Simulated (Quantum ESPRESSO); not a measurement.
# CaO: band edges, effective masses and transport, part 3 of 6

Aim: where do the bands of CaO have their extrema, how heavy are electrons and holes, and what Seebeck coefficient follows?

Quantum ESPRESSO 7.5; DFT PBEsol, scalar-relativistic, plane waves, GBRV ultrasoft pseudopotentials.

So far, gap on the ground-state mesh (eV): step 2 (a first look on a coarse mesh) 3.56; step 3 (relaxing the structure) 3.55. The relaxed cell has a = 4.767 Å (conventional setting).

## 4. Ground state

The self-consistent density of the unstrained cell, on which its band runs build.

Contents of scf.in:

```
&CONTROL
  calculation = 'scf'
  prefix      = 'x'
  outdir      = './tmp'
  pseudo_dir  = './pseudo'
  tprnfor     = .true.
  tstress     = .true.
/
&SYSTEM
  ibrav       = 0
  nat         = 2
  ntyp        = 2
  ecutwfc     = 45.0
  ecutrho     = 270.0
  occupations = 'fixed'
  nbnd        = 10
/
&ELECTRONS
  conv_thr         = 1.0d-12
  mixing_beta      = 0.7
  electron_maxstep = 100
/
ATOMIC_SPECIES
 Ca     40.0780  Ca.upf
 O      15.9990  O.upf
CELL_PARAMETERS angstrom
     0.000000000    2.383642277    2.383642277
     2.383642277    0.000000000    2.383642277
     2.383642277    2.383642277    0.000000000
ATOMIC_POSITIONS crystal
 Ca     0.000000000   0.000000000   0.000000000
 O      0.500000000   0.500000000   0.500000000
K_POINTS automatic
 8 8 8 0 0 0
```

Command:

```bash
> OMP_NUM_THREADS=1 mpirun -n 4 pw.x -nk 4 -in scf.in > scf.out
```

Output:

```text
[banner, memory and clock lines left out]
Program PWSCF v.7.5

     Message from routine setup:
     using ibrav=0 with symmetry is DISCOURAGED, use correct ibrav instead

     G-vector sticks info

     bravais-lattice index     =            0
     lattice parameter (alat)  =       6.3702  a.u.
     unit-cell volume          =     182.7889 (a.u.)^3
     number of atoms/cell      =            2
     number of atomic types    =            2
     number of electrons       =        16.00
     number of Kohn-Sham states=           10
     kinetic-energy cutoff     =      45.0000  Ry
     charge density cutoff     =     270.0000  Ry
     scf convergence threshold =      1.0E-12
     mixing beta               =       0.7000
     number of iterations used =            8  plain     mixing
     Exchange-correlation= SLA  PW   PSX  PSC
                           (   1   4  10   8   0   0   0)

     celldm(1)=   6.370228  celldm(2)=   0.000000  celldm(3)=   0.000000
     celldm(4)=   0.000000  celldm(5)=   0.000000  celldm(6)=   0.000000

     crystal axes: (cart. coord. in units of alat)
               a(1) = (   0.000000   0.707107   0.707107 )
               a(2) = (   0.707107   0.000000   0.707107 )
               a(3) = (   0.707107   0.707107   0.000000 )

     reciprocal axes: (cart. coord. in units 2 pi/alat)
               b(1) = ( -0.707107  0.707107  0.707107 )
               b(2) = (  0.707107 -0.707107  0.707107 )
               b(3) = (  0.707107  0.707107 -0.707107 )

     PseudoPot. # 1 for Ca read from file:
     ./pseudo/Ca.upf
     Pseudo is Ultrasoft + core correction, Zval = 10.0
     Using radial grid of  845 points,  6 beta functions with:
                l(1) =   0
                l(2) =   0
                l(3) =   1
                l(4) =   1
                l(5) =   2
                l(6) =   2
     Q(r) pseudized with  8 coefficients,  rinner =    1.500   1.500   1.500
                                                       1.500   1.500

     PseudoPot. # 2 for O  read from file:
     ./pseudo/O.upf
     Pseudo is Ultrasoft + core correction, Zval =  6.0
     Using radial grid of  737 points,  5 beta functions with:
                l(1) =   0
                l(2) =   0
                l(3) =   1
                l(4) =   1
                l(5) =   2
     Q(r) pseudized with  8 coefficients,  rinner =    0.900   0.900   0.900
                                                       0.900   0.900

     atomic species   valence    mass     pseudopotential
     Ca               10.00    40.07800     Ca( 1.00)
     O                 6.00    15.99900     O ( 1.00)

     48 Sym. Ops., with inversion, found

   Cartesian axes

     site n.     atom                  positions (alat units)
         1        Ca     tau(   1) = (   0.0000000   0.0000000   0.0000000  )
         2        O      tau(   2) = (   0.7071068   0.7071068   0.7071068  )

     number of k points=    29
                       cart. coord. in units 2pi/alat
        k(    1) = (   0.0000000   0.0000000   0.0000000), wk =   0.0039062
        k(    2) = (   0.0883883   0.0883883  -0.0883883), wk =   0.0312500
        k(    3) = (   0.1767767   0.1767767  -0.1767767), wk =   0.0312500
        k(    4) = (   0.2651650   0.2651650  -0.2651650), wk =   0.0312500
        k(    5) = (  -0.3535534  -0.3535534   0.3535534), wk =   0.0156250
        k(    6) = (   0.1767767   0.0000000   0.0000000), wk =   0.0234375
        k(    7) = (   0.2651650   0.0883883  -0.0883883), wk =   0.0937500
        k(    8) = (   0.3535534   0.1767767  -0.1767767), wk =   0.0937500
        k(    9) = (  -0.2651650  -0.4419417   0.4419417), wk =   0.0937500
        k(   10) = (  -0.1767767  -0.3535534   0.3535534), wk =   0.0937500
        k(   11) = (  -0.0883883  -0.2651650   0.2651650), wk =   0.0937500
        k(   12) = (   0.0000000  -0.1767767   0.1767767), wk =   0.0468750
        k(   13) = (   0.3535534   0.0000000   0.0000000), wk =   0.0234375
        k(   14) = (   0.4419417   0.0883883  -0.0883883), wk =   0.0937500
        k(   15) = (  -0.1767767  -0.5303301   0.5303301), wk =   0.0937500
        k(   16) = (  -0.0883883  -0.4419417   0.4419417), wk =   0.0937500
[...]
k(   22) = (   0.3535534   0.1767767   0.0000000), wk =   0.0937500
        k(   23) = (  -0.2651650  -0.4419417   0.6187184), wk =   0.1875000
        k(   24) = (  -0.1767767  -0.3535534   0.5303301), wk =   0.0937500
        k(   25) = (  -0.1767767  -0.5303301   0.7071068), wk =   0.0937500
        k(   26) = (  -0.0883883  -0.4419417   0.6187184), wk =   0.1875000
        k(   27) = (   0.0000000  -0.3535534   0.5303301), wk =   0.0937500
        k(   28) = (  -0.7071068   0.1767767  -0.0000000), wk =   0.0468750
        k(   29) = (  -0.7071068   0.3535534   0.0000000), wk =   0.0234375

     Dense  grid:    13731 G-vectors     FFT dimensions: (  36,  36,  36)

     Smooth grid:     7391 G-vectors     FFT dimensions: (  27,  27,  27)

     Check: negative core charge=   -0.000003

     Initial potential from superposition of free atoms

     starting charge      15.9948, renormalised to      16.0000
     Starting wfcs are   14 randomized atomic wfcs

     per-process dynamical memory:    20.7 Mb

     Self-consistent Calculation

     iteration #  1     ecut=    45.00 Ry     beta= 0.70
     Davidson diagonalization with overlap
     ethr =  1.00E-02,  avg # of iterations =  2.0

     total energy              =    -107.14480457 Ry
     estimated scf accuracy    <       0.44916925 Ry

     iteration #  2     ecut=    45.00 Ry     beta= 0.70
     Davidson diagonalization with overlap
     ethr =  2.81E-03,  avg # of iterations =  3.9

     total energy              =    -107.12523900 Ry
     estimated scf accuracy    <       1.29393125 Ry

     iteration #  3     ecut=    45.00 Ry     beta= 0.70
     Davidson diagonalization with overlap
     ethr =  2.81E-03,  avg # of iterations =  3.0

     total energy              =    -107.37211386 Ry
     estimated scf accuracy    <       0.00687638 Ry

     iteration #  4     ecut=    45.00 Ry     beta= 0.70
     Davidson diagonalization with overlap
     ethr =  4.30E-05,  avg # of iterations =  3.1

     total energy              =    -107.37300932 Ry
     estimated scf accuracy    <       0.00228551 Ry

     iteration #  5     ecut=    45.00 Ry     beta= 0.70
     Davidson diagonalization with overlap
     ethr =  1.43E-05,  avg # of iterations =  2.0

     total energy              =    -107.37338209 Ry
     estimated scf accuracy    <       0.00001405 Ry

     iteration #  6     ecut=    45.00 Ry     beta= 0.70
     Davidson diagonalization with overlap
     ethr =  8.78E-08,  avg # of iterations =  4.5

     total energy              =    -107.37339282 Ry
     estimated scf accuracy    <       0.00000206 Ry

     iteration #  7     ecut=    45.00 Ry     beta= 0.70
     Davidson diagonalization with overlap
     ethr =  1.29E-08,  avg # of iterations =  2.0

     total energy              =    -107.37339306 Ry
     estimated scf accuracy    <       0.00000017 Ry

     iteration #  8     ecut=    45.00 Ry     beta= 0.70
     Davidson diagonalization with overlap
     ethr =  1.08E-09,  avg # of iterations =  3.3

     total energy              =    -107.37339311 Ry
     estimated scf accuracy    <       0.00000027 Ry

     iteration #  9     ecut=    45.00 Ry     beta= 0.70
     Davidson diagonalization with overlap
     ethr =  1.08E-09,  avg # of iterations =  2.0

     total energy              =    -107.37339311 Ry
     estimated scf accuracy    <       0.00000004 Ry

     iteration # 10     ecut=    45.00 Ry     beta= 0.70
     Davidson diagonalization with overlap
     ethr =  2.38E-10,  avg # of iterations =  2.6

     total energy              =    -107.37339312 Ry
     estimated scf accuracy    <          1.7E-11 Ry

     iteration # 11     ecut=    45.00 Ry     beta= 0.70
     Davidson diagonalization with overlap
     ethr =  1.09E-13,  avg # of iterations =  5.2

     total energy              =    -107.37339312 Ry
     estimated scf accuracy    <          2.0E-11 Ry

     iteration # 12     ecut=    45.00 Ry     beta= 0.70
     Davidson diagonalization with overlap
     ethr =  1.09E-13,  avg # of iterations =  3.8

     total energy              =    -107.37339312 Ry
     estimated scf accuracy    <          7.6E-11 Ry

     iteration # 13     ecut=    45.00 Ry     beta= 0.70
     Davidson diagonalization with overlap
     ethr =  1.09E-13,  avg # of iterations =  3.8

     total energy              =    -107.37339312 Ry
     estimated scf accuracy    <          8.5E-12 Ry

     iteration # 14     ecut=    45.00 Ry     beta= 0.70
     Davidson diagonalization with overlap
     ethr =  1.00E-13,  avg # of iterations =  1.7

     End of self-consistent calculation

          k = 0.0000 0.0000 0.0000 (   941 PWs)   bands (ev):

   -29.3896 -10.2128 -10.2128 -10.2128  -7.5391   7.9014   7.9014   7.9014
    12.6983  14.1737

          k = 0.0884 0.0884-0.0884 (   926 PWs)   bands (ev):

   -29.3725 -10.4607 -10.2214 -10.2214  -7.2823   7.3471   7.6802   7.6802
    13.3928  14.1253

          k = 0.1768 0.1768-0.1768 (   932 PWs)   bands (ev):

   -29.3307 -10.9404 -10.2419 -10.2419  -6.7792   6.3095   7.2083   7.2083
    14.1840  14.8717

          k = 0.2652 0.2652-0.2652 (   932 PWs)   bands (ev):

   -29.2885 -11.3294 -10.2623 -10.2623  -6.3629   5.4737   6.7997   6.7997
    14.6710  16.0265

          k =-0.3536-0.3536 0.3536 (   912 PWs)   bands (ev):

   -29.2709 -11.4741 -10.2706 -10.2706  -6.2055   5.1611   6.6444   6.6444
    15.0493  16.4252

          k = 0.1768 0.0000 0.0000 (   929 PWs)   bands (ev):

   -29.3669 -10.4673 -10.2502 -10.2502  -7.2382   7.0327   7.7784   7.7784
    13.4569  13.6111

          k = 0.2652 0.0884-0.0884 (   936 PWs)   bands (ev):

   -29.3335 -10.8003 -10.2851 -10.2691  -6.9107   6.3733   7.4006   7.5102
    13.4046  14.4464

          k = 0.3536 0.1768-0.1768 (   931 PWs)   bands (ev):

   -29.2916 -11.1679 -10.3057 -10.3015  -6.5547   5.7839   6.8817   7.0876
    13.8123  15.5582

          k =-0.2652-0.4419 0.4419 (   928 PWs)   bands (ev):

   -29.2658 -11.3700 -10.3433 -10.3001  -6.3466   5.4278   6.6660   6.7674
    14.6525  15.5673

          k =-0.1768-0.3536 0.3536 (   925 PWs)   bands (ev):

   -29.2716 -11.3329 -10.3669 -10.2716  -6.3659   5.4682   6.6951   6.8170
    14.7436  15.5310

          k =-0.0884-0.2652 0.2652 (   930 PWs)   bands (ev):

   -29.3054 -11.0764 -10.3512 -10.2367  -6.6127   5.9338   6.8996   7.2205
    14.1213  15.2386

          k = 0.0000-0.1768 0.1768 (   923 PWs)   bands (ev):

   -29.3472 -10.7164 -10.2915 -10.2158  -6.9912   6.6775   7.2974   7.6184
    13.9333  14.1534

          k = 0.3536 0.0000 0.0000 (   950 PWs)   bands (ev):

   -29.3122 -10.8082 -10.3403 -10.3403  -6.9389   6.1595   7.5970   7.5970
    12.5585  14.6227

          k = 0.4419 0.0884-0.0884 (   930 PWs)   bands (ev):

   -29.2790 -10.9714 -10.3975 -10.3753  -6.8581   6.0687   7.2606   7.4004
    12.5033  15.4857

          k =-0.1768-0.5303 0.5303 (   932 PWs)   bands (ev):

   -29.2534 -11.1068 -10.5009 -10.3703  -6.7070   6.0584   6.7849   7.0727
[...]
k =-0.0884-0.4419 0.4419 (   935 PWs)   bands (ev):

   -29.2506 -11.1525 -10.5749 -10.3279  -6.5657   5.8658   6.7772   6.8143
[...]
k = 0.0000-0.3536 0.3536 (   931 PWs)   bands (ev):

[...]
k = 0.5303-0.0000 0.0000 (   930 PWs)   bands (ev):

[...]
k =-0.0884-0.6187 0.6187 (   938 PWs)   bands (ev):

[...]
k = 0.0000-0.5303 0.5303 (   937 PWs)   bands (ev):

[...]
k =-0.7071 0.0000 0.0000 (   934 PWs)   bands (ev):

[...]
k = 0.3536 0.1768 0.0000 (   934 PWs)   bands (ev):

   -29.3002 -10.9821 -10.3908 -10.2821  -6.7349   6.0171   7.0895   7.3715
    13.2655  15.1214

          k =-0.2652-0.4419 0.6187 (   928 PWs)   bands (ev):

   -29.2667 -11.1521 -10.4633 -10.3235  -6.5803   5.8326   6.7892   7.0339
    13.7923  15.4996

          k =-0.1768-0.3536 0.5303 (   938 PWs)   bands (ev):

   -29.2528 -11.2206 -10.4800 -10.3521  -6.5215   5.7789   6.7387   6.8050
    14.7170  14.7788

          k =-0.1768-0.5303 0.7071 (   932 PWs)   bands (ev):

   -29.2540 -10.9734 -10.4897 -10.4365  -6.8921   6.2335   7.0658   7.2520
    12.5791  15.8729

          k =-0.0884-0.4419 0.6187 (   931 PWs)   bands (ev):

   -29.2400 -10.9421 -10.6287 -10.4653  -6.8110   6.3687   6.7649   7.0023
    13.4134  15.3577

          k = 0.0000-0.3536 0.5303 (   930 PWs)   bands (ev):

   -29.2453 -11.0219 -10.6315 -10.4006  -6.6804   6.1012   6.8217   6.8649
    14.3905  14.6170

          k =-0.7071 0.1768-0.0000 (   930 PWs)   bands (ev):

   -29.2351 -10.8279 -10.5929 -10.5304  -7.0675   6.6350   7.0244   7.2295
    12.3267  16.3824

          k =-0.7071 0.3536 0.0000 (   932 PWs)   bands (ev):

   -29.2345 -10.7057 -10.6806 -10.6806  -6.8463   6.5645   6.8261   6.8261
    14.2490  14.2490

     highest occupied, lowest unoccupied level (ev):     7.9014   11.4514

!    total energy              =    -107.37339312 Ry
     estimated scf accuracy    <          5.3E-13 Ry

     The total energy is the sum of the following terms:
     one-electron contribution =     -24.93770778 Ry
     hartree contribution      =      20.46078602 Ry
     xc contribution           =     -19.16678670 Ry
     ewald contribution        =     -83.72968466 Ry

     convergence has been achieved in  14 iterations

     Forces acting on atoms (cartesian axes, Ry/au):

     atom    1 type  1   force =    -0.00000000    0.00000000    0.00000000
     atom    2 type  2   force =     0.00000000   -0.00000000   -0.00000000

     Total force =     0.000000     Total SCF correction =     0.000000

     Computing stress (Cartesian axis) and pressure

          total   stress  (Ry/bohr**3)                   (kbar)     P=        0.20
   0.00000135   0.00000000   0.00000000            0.20        0.00        0.00
   0.00000000   0.00000135   0.00000000            0.00        0.20        0.00
   0.00000000   0.00000000   0.00000135            0.00        0.00        0.20

     XML data file, charge density, pseudopotentials, collected wavefunctions
```

Wall time 3.1 s (4 MPI ranks of Arm Neoverse V2, shared host); peak memory 0.08 GiB; 12 s of CPU time.

At this level the gap is 3.55 eV on the k-mesh of the self-consistent run, which can miss the band edges.

(Part 3 of 6 ends here.)

[Launcher and loader lines and one remark on files are left out of these logs.]

[Logs are printed without paths, hosts, clocks, repeated set-up lines and the standing remarks that a program may print on its own settings, such as how far it seeks lower states.]

[Hosts, paths, dates, database ids (printed as entryN), source tags and the programs' standing remarks are cut or masked in the printed files.]
